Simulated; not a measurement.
# SiC/Be2C/Hf: a contact from a semiconductor to a metal, part 3 of 5

Wanted: barrier heights, local density of states and T(E) for SiC/Be2C/Hf. The semiconductor is SiC zinc blende(111), undoped, with its far face capped by hydrogen, and the metal is Hf hcp(0001), with Be2C fluorite(111) between them (whole trilayers). After relaxation the nearest pair at the metal is Hf–Be at 2.57 Å, at a slant. The common net has a side of 3.062 Å, which strains the semiconductor by -1.1 %, the layer between by +0.0 % and the metal by -4.3 %, against typed lattice constants near PBE's. The first steps treat the bulk crystals alone.

PBE DFT, plane waves, PAW files (the session's first sound run).

So far. Step 4 (Relaxing the interfaces): The largest force component on a free atom ends at 0.018 eV/Å. At one or more of this run's solves the program warned of density in the dipole ramp over its bound, where dipole, forces and levels can be off.

### 5. T(E) from the semiconductor into the metal, atomic planes in the barrier 6, gap between the electrodes 7.78 Å

This step: PBE DFT, plane waves, PAW files; ballistic transmission by layer matching between semi-infinite leads.

System of this step: SiC/Be2C/Hf. The cell holds 33 atoms: 9 C, 7 Si, 4 Be, 12 Hf and 1 H. Cell: a = 3.062 Å, b = 3.062 Å, c = 67.576 Å, α = 90.0°, β = 90.0°, γ = 120.0°. Regions: left electrode, 14 atoms (7 C and 7 Si); barrier, 6 atoms (4 Be and 2 C); right electrode, 12 atoms (12 Hf). Vacuum lies along c.

The semiconductor is one lead and the metal the other. The lead's open channels mark its band edges against the Fermi level.

Input file input.yaml:

```yaml
crystal:
  lattice:
    - [3.062, 0.0, 0.0]
    - [-1.531, 2.6517697864, 0.0]
    - [0.0, 0.0, 67.5758790473]
  atoms:
    - { symbol: C, position: [0.66666667, 0.33333333, 0.1198652554] }
    - { symbol: Si, position: [0.0, 0.0, 0.1293431896] }
    - { symbol: C, position: [0.0, 0.0, 0.1573728415] }
    - { symbol: Si, position: [0.33333333, 0.66666667, 0.1668507757] }
    - { symbol: C, position: [0.33333333, 0.66666667, 0.1948804276] }
    - { symbol: Si, position: [0.66666667, 0.33333333, 0.2043583618] }
    - { symbol: C, position: [0.66666667, 0.33333333, 0.2323880137] }
    - { symbol: Si, position: [0.0, 0.0, 0.2418659479] }
    - { symbol: C, position: [0.0, 0.0, 0.2698955998] }
    - { symbol: Si, position: [0.33333333, 0.66666667, 0.279373534] }
    - { symbol: C, position: [0.33333333, 0.66666667, 0.3074031859] }
    - { symbol: Si, position: [0.66666667, 0.33333333, 0.3168811201] }
    - { symbol: C, position: [0.66666667, 0.33333333, 0.3449635435] }
    - { symbol: Si, position: [0.0, 0.0, 0.3543280249] }
    - { symbol: Be, position: [0.33333333, 0.66666667, 0.3880054274] }
    - { symbol: C, position: [0.66666667, 0.33333333, 0.3982210731] }
    - { symbol: Be, position: [0.0, 0.0, 0.4049414488] }
    - { symbol: Be, position: [0.66666667, 0.33333333, 0.425136924] }
    - { symbol: C, position: [0.0, 0.0, 0.4367624964] }
    - { symbol: Be, position: [0.33333333, 0.66666667, 0.4418431363] }
    - { symbol: Hf, position: [0.66666667, 0.33333333, 0.4695162467] }
    - { symbol: Hf, position: [0.33333333, 0.66666667, 0.5081580744] }
    - { symbol: Hf, position: [0.66666667, 0.33333333, 0.5470161611] }
    - { symbol: Hf, position: [0.33333333, 0.66666667, 0.5858380035] }
    - { symbol: Hf, position: [0.66666667, 0.33333333, 0.6246598458] }
    - { symbol: Hf, position: [0.33333333, 0.66666667, 0.6634816882] }
    - { symbol: Hf, position: [0.66666667, 0.33333333, 0.7023035305] }
    - { symbol: Hf, position: [0.33333333, 0.66666667, 0.7411253729] }
    - { symbol: Hf, position: [0.66666667, 0.33333333, 0.7799472152] }
    - { symbol: Hf, position: [0.33333333, 0.66666667, 0.8187690576] }
    - { symbol: Hf, position: [0.66666667, 0.33333333, 0.8575908999] }
    - { symbol: Hf, position: [0.33333333, 0.66666667, 0.8964127423] }
    - { symbol: H, position: [0.66666667, 0.33333333, 0.1035872577] }
kpoints:
  mp_grid: { grid: [12, 12, 1] }
scf:
  occupations: { method: fermi_dirac, width: 0.1 }
  max_iter: 150
hamiltonian:
  xc: pbe
efield:
  axis: 3
  dipole_correction: true
output:
  transmission:
    kmesh: [18, 18]
    e_range: [-2.5, 2.5]
    de: 0.05
    leads: [[5, 7], [26, 28]]
  dos: { projected: true, e_range: [-6, 5], de: 0.05 }
  write_potential: true
  write_density: true
  volumetric_format: npy
  elf: true
```

The run is started by

```console
> dft run input.yaml --threads 4 --pin off --max-ram 10240MiB --backend cpu --events-out ev --progress --plain --runs-dir out
```

Numbers of over 12 decimals in the logs are rounded to 6 here.

What it wrote:

```text
[...]
Crystal: 33 atoms, lattice volume = 548.697 Å³
Basis set: ecut = 420 eV, 10665 PW (Γ)
Bands: 231, of which v1, the nominal top of the filled ones, is band 193 counted from 1 (192 counted from 0)
Symmetry: 6 space group operations
[...]
k-points: 19 of 144 (time reversal used)
[...]
SCF iter   1: F=—  HF=-195753.071287 eV  |F-HF|=—  |Δ(HF+E_count)|=         —  Δρ=8.53e-3  dr2=5.24e1  ethr=1.77e-3  p=-0.132 e·Å  D=-4.36e-2 V/Å  ΔV_dip=2.95 eV  dr2_dipole=3.80e1  V_vac-E_F(+/−)=4.72/1.85 eV  ⟨swp⟩=8.2  Hψ=19816  notcnv=0  defer=48
[...]
SCF iter  16: F=-195752.741502 eV  HF=-195752.741502 eV  |F-HF|=3.45e-8  |Δ(HF+E_count)|=   3.38e-9  Δρ=7.98e-7  dr2=3.66e-8  ethr=2.60e-11  p=-0.050 e·Å  D=-1.64e-2 V/Å  ΔV_dip=1.11 eV  dr2_dipole=3.36e-10  V_vac-E_F(+/−)=4.33/3.32 eV  ⟨swp⟩=14.2  Hψ=13025  notcnv=0
[...]
SCF 1 converged in 16 iterations: F = -195752.741502 eV  dr2 = 3.66e-8
[...]
transmission: 192 of 1887 steps passed
transmission: 380 of 1887 steps passed
[...]
transmission: 1887 of 1887 steps passed
WARN: The output density's exchange-correlation potential varies sharply where the density is thin. Do not read a vacuum level from v_tot or v_xc, or from such a field of the output density. On a cell that repeats whose density bears no net charge and no dipole along the vacuum's axis use v_es (v_loc + v_h of the components); under efield.dipole_correction with no amplitude use v_es + v_field, which holds any externa [...]
SCF converged after 16 iterations
Free energy (F): -195752.741502 eV
[...]
Internal energy: -195752.259720 eV  (E = F + TS)
E sigma→0 (E₀):  -195752.500611 eV
Entropy (-TS):   -0.481783 eV (-14.599 meV/atom)
Fermi energy:    12.523052 eV
Dipole field:    D = -0.016412 V/Å  (p = -0.049766 e·Å, saw-weighted, corrected)
Work function:   Φ+ = 4.3320 eV (in doubt: plateau slope 6.2e-1 eV/Å)   Φ− = 3.3141 eV
[...]
--- Band table (eV; the first three rows and the last of 19) ---
  k-point 0: bands = [... 189 lower, 12.8986, 12.9916, 13.1255, 13.2266, 13.7494, 13.7494, 13.8572, 13.8572, ... 34 higher]
  k-point 1: bands = [... 189 lower, 12.9157, 13.0121, 13.0894, 13.1214, 13.4470, 13.5821, 13.5970, 13.6752, ... 34 higher]
  k-point 2: bands = [... 189 lower, 12.6605, 12.7308, 12.7773, 12.8409, 12.9198, 13.0346, 13.1336, 13.2720, ... 34 higher]
  k-point 18: bands = [... 189 lower, 11.3244, 11.6487, 11.6855, 12.3884, 12.4631, 12.4721, 12.5043, 12.5070, ... 34 higher]
--- Transmission ---
  basis      : 73 plane waves across, 51 finite elements along
  points     : 37, standing for a mesh of 18 x 18
  energies   : 101 from -2.500000 to 2.500000 eV about the Fermi level, 0.050000 eV apart; the leads are filled to 0.000000 eV, and channels, transmission and decay are at 0.000000 eV
  crystal 0  : C1Si1, at the sites [5, 7], period 2.5346 Å, over 17.74 Å; its Hamiltonian steps by up to 2.0 meV
    offset         : up to 0.0000 Å between an atom of the period and one for which it stands
    channels       : 0.000000e0 a spin
    conductance    : none, the energies end too early or step too widely for 300 K: set another output.transmission.e_range or a lower de, or, where they end at an eighth of basis.ecutwfc, a higher one
    slowest decay  : 0.1729 /Å at (0.5000, 0.0000)
  crystal 1  : Hf2, at the sites [26, 28], period 5.2468 Å, over 31.48 Å; its Hamiltonian steps by up to 7.0 meV
[...]
channels       : 6.296296e-1 a spin
[...]
slowest decay  : 0.0354 /Å at (0.2222, 0.0000)
  junction   : crystal 0 to crystal 1, 16.97 to 41.60 Å
    transmission   : 0.000000e0 a spin
[...]
```

Wall time 5.6 min (4 threads of Arm Neoverse V2, shared host); peak memory 4.3 GiB.

The column dr2 measures how far the density is from self-consistency, as an energy; F and HF (Harris–Foulkes) agree once it is small.

Numbers from this step:

```
free energy                                         : -195752.7415 eV
Fermi energy                                        : 12.52 eV
level to which the leads are filled                 : 0 eV from the Fermi level
transmission at the Fermi level (a spin, zone mean) : 0
channels of the lower lead                          : 0
channels of the upper lead                          : 0.6296
potential step in the lower lead                    : 2 meV
potential step in the upper lead                    : 7 meV
```

One spin. The transmission, zone mean by energy, zero at the Fermi level:

```csv
energy (eV),"transmission, zone mean"
-2.50,0.161
-2.35,0.0608
-2.25,0.0287
-2.10,0.0165
-1.95,0.0101
-1.80,0.00414
-1.70,0.00206
-1.55,0.00362
-1.40,0.00528
-1.30,0.00339
-1.15,4.4e-4
-1.00,0
-0.90,0
-0.75,0
-0.60,0
-0.45,0
-0.35,0
-0.20,0
-0.05,0
0.00,0
0.05,0
0.20,0
0.35,0
0.45,0
0.60,9.3e-4
0.75,0.0423
0.90,0.0222
1.00,0.0182
1.15,0.0194
1.30,0.00949
1.40,0.00959
1.55,0.0135
1.70,0.0147
1.80,0.0175
1.95,0.0285
2.10,0.0768
2.25,0.154
2.35,0.224
2.40,0.234
2.50,0.203
```

One spin. The open channels, zone mean by energy, zero at the Fermi level:

```csv
energy (eV),lower lead,upper lead
-2.400,1.47,0.676
-2.200,1.35,0.602
-2.000,1.11,0.552
-1.800,0.843,0.552
-1.600,0.639,0.528
-1.400,0.435,0.738
-1.200,0.287,1.10
-1.000,0.120,1.31
-0.800,0,1.25
-0.600,0,1.05
-0.400,0,0.472
-0.200,0,0.414
0.000,0,0.630
0.200,0,1.07
0.400,0,1.19
0.600,0.00926,1.22
0.800,0.0648,1.10
1.000,0.120,1.18
1.200,0.176,0.787
1.400,0.176,0.679
1.600,0.306,0.775
1.800,0.343,0.812
2.000,0.361,0.929
2.200,0.472,0.904
2.400,0.565,1.18
```

Projected DOS an atom over height of the atomic layer and energy from the Fermi level. Layers: H C Si C Si C Si C Si C Si C Si C Si Be C Be Be BeC Hf Hf Hf Hf Hf Hf Hf Hf Hf Hf Hf Hf; projections on atoms miss part of the total, and the computed bands can run out at the top of the range; a column is the mean of 2 neighbouring layers, the last of those left over.

Values in states/eV, 22 rows by 16 columns, each cell a mean:
```
0.14 0.17 0.15 0.16 0.16 0.17 0.17 0.06 0.04 0.04 0.53 0.53 0.47 0.48 0.52 0.46
0.18 0.28 0.31 0.28 0.28 0.27 0.24 0.12 0.05 0.07 0.76 0.65 0.67 0.65 0.63 0.65
0.17 0.23 0.24 0.28 0.26 0.25 0.22 0.13 0.04 0.05 0.88 0.61 0.55 0.58 0.56 1.05
0.15 0.15 0.15 0.14 0.14 0.15 0.15 0.13 0.03 0.05 0.85 0.62 0.68 0.68 0.68 0.92
0.09 0.13 0.16 0.16 0.17 0.15 0.18 0.20 0.03 0.06 0.89 0.72 0.70 0.69 0.67 0.94
0.02 0.06 0.08 0.06 0.07 0.08 0.15 0.20 0.03 0.05 0.96 0.90 0.92 0.92 0.95 1.14
0.01 0.05 0.08 0.08 0.07 0.07 0.08 0.08 0.02 0.02 0.87 0.93 0.91 0.92 0.99 0.78
0.01 0.02 0.04 0.04 0.04 0.03 0.04 0.06 0.04 0.04 0.99 1.01 1.03 1.02 0.95 0.88
0.00 0.01 0.02 0.02 0.02 0.02 0.03 0.04 0.05 0.04 1.12 1.41 1.46 1.46 1.48 1.63
0.00 0.00 0.00 0.00 0.01 0.03 0.12 0.18 0.08 0.05 1.57 1.47 1.40 1.39 1.34 1.56
0.00 0.00 0.00 0.00 0.01 0.04 0.15 0.51 0.08 0.02 0.67 0.62 0.60 0.60 0.67 1.16
0.06 0.03 0.02 0.02 0.02 0.04 0.07 0.29 0.04 0.03 1.14 1.34 1.39 1.39 1.36 1.23
0.20 0.16 0.17 0.18 0.16 0.15 0.10 0.03 0.15 0.03 0.93 1.20 1.16 1.16 1.20 1.28
0.27 0.34 0.38 0.40 0.37 0.31 0.25 0.06 0.23 0.05 0.85 0.71 0.71 0.70 0.65 0.60
0.34 0.52 0.54 0.53 0.54 0.51 0.40 0.11 0.35 0.08 0.80 0.82 0.86 0.87 0.89 0.77
0.32 0.55 0.52 0.44 0.51 0.53 0.53 0.16 0.75 0.15 0.85 0.81 0.80 0.79 0.78 0.84
0.32 0.68 0.47 0.55 0.52 0.55 0.49 0.17 0.56 0.15 0.71 0.68 0.66 0.67 0.68 0.60
0.29 0.50 0.49 0.52 0.50 0.51 0.45 0.15 0.35 0.14 0.47 0.63 0.63 0.62 0.63 0.44
0.34 0.53 0.54 0.51 0.52 0.51 0.52 0.19 0.43 0.23 0.30 0.25 0.26 0.26 0.23 0.26
0.34 0.35 0.41 0.37 0.36 0.40 0.43 0.17 0.27 0.25 0.25 0.24 0.23 0.23 0.25 0.19
0.37 0.30 0.33 0.34 0.35 0.34 0.36 0.18 0.45 0.35 0.22 0.12 0.13 0.12 0.12 0.14
0.43 0.31 0.36 0.37 0.38 0.35 0.34 0.18 0.29 0.20 0.15 0.15 0.15 0.15 0.15 0.13
```
Columns: height of the atomic layer (Å) from 7.55 to 59.3 (not evenly spaced); rows upwards: energy from the Fermi level (eV) from -6 to 5.

Electrostatic potential energy in the ca plane at fractional y = 0.333, with atoms of C and Si and Be and Hf and H within 0.2 Å of it. With pseudopotentials it is smooth inside the atoms' cores, unlike the true potential.

Ten even steps from '0' (-42 eV) to '9' (16 eV), each cell a mean:
```
99999999998656898788999999878998788998754468
99999999985101684127999998413785247998522237
99999999984000571006999997101673027898423326
99999999986102685138999998514885358998622237
99999899998667899888999999888998788998764568
99988789999889999988899999888999998889988889
89987789999999999877799998888899998889999999
99988889999889999988899999998999988899887889
```
Columns run along c (16.0 Å, from fractional 0.25 to 0.49 of the cell; values clipped at the 3rd and 97th percentile), rows up along a (3.1 Å). Atoms in or near the plane, at fractional coordinates: Si at (0.32, 0.67), C at (0.34, 0.67), C at (0.40, 0.67), Be at (0.43, 0.67), Hf at (0.47, 0.67).

ELF in the ca plane at fractional y = 0.333, with atoms of C and Si and Be and Hf and H within 0.2 Å of it. It is the smooth field of the valence electrons, not physical close to the nuclei.

Ten even steps from '0' (0.00 × 1e-1) to '9' (9.96 × 1e-1), each cell a mean:
```
00000000000000136776688731134542125774356788
00000000000001479998646630001110013321488646
00000000000001589999404530000000012123498404
00000000000000379998657630001110013432488657
00000000000000035665688731235542135775346788
00000000000000000112466533468873245776212466
00000000000000000000234324578974345665200233
00000000000000000112467533467863245776312467
```
Columns run along c (16.0 Å, from fractional 0.01 to 0.24 of the cell), rows up along a (3.1 Å). Atoms in or near the plane, at fractional coordinates: C at (0.12, 0.67), Si at (0.20, 0.67), C at (0.23, 0.67), H at (0.10, 0.67).

Valence density in the ca plane at fractional y = 0.333, with atoms of C and Si and Be and Hf and H within 0.2 Å of it. It is the smooth field of the valence electrons, not physical close to the nuclei.

Values in e/Å³, 5 rows by 16 columns, each cell a mean:
```
0.0 0.0 0.0 0.0 0.0 0.0 0.1 0.6 1.0 0.2 0.2 0.2 0.2 0.4 0.4 0.9
0.0 0.0 0.0 0.0 0.0 0.0 0.3 1.6 1.5 0.2 0.1 0.1 0.1 0.2 0.5 1.6
0.0 0.0 0.0 0.0 0.0 0.0 0.1 0.6 1.0 0.2 0.2 0.2 0.2 0.4 0.4 0.9
0.0 0.0 0.0 0.0 0.0 0.0 0.0 0.1 0.4 0.2 0.5 0.5 0.3 0.5 0.2 0.3
0.0 0.0 0.0 0.0 0.0 0.0 0.0 0.1 0.4 0.2 0.5 0.5 0.3 0.5 0.2 0.3
```
Columns run along c (16.0 Å, from fractional 0.00 to 0.24 of the cell), rows up along a (3.1 Å). Atoms in or near the plane, at fractional coordinates: C at (0.12, 0.67), Si at (0.20, 0.67), C at (0.23, 0.67), H at (0.10, 0.67).

The semiconductor's channels close between -0.85 and +0.50 eV. In the worse lead the potential repeats within 7 meV, which the program lets pass. At one or more of this run's solves the program warned of density in the dipole ramp over its bound, where dipole, forces and levels can be off.

[end of part 3 of 5]

[Logs are printed without paths, hosts, clocks, repeated set-up lines and the standing remarks that a program may print on its own settings, such as how far it seeks lower states.]

[Hosts, paths, dates, database ids (printed as entryN), source tags and the programs' standing remarks are cut or masked in the printed files.]
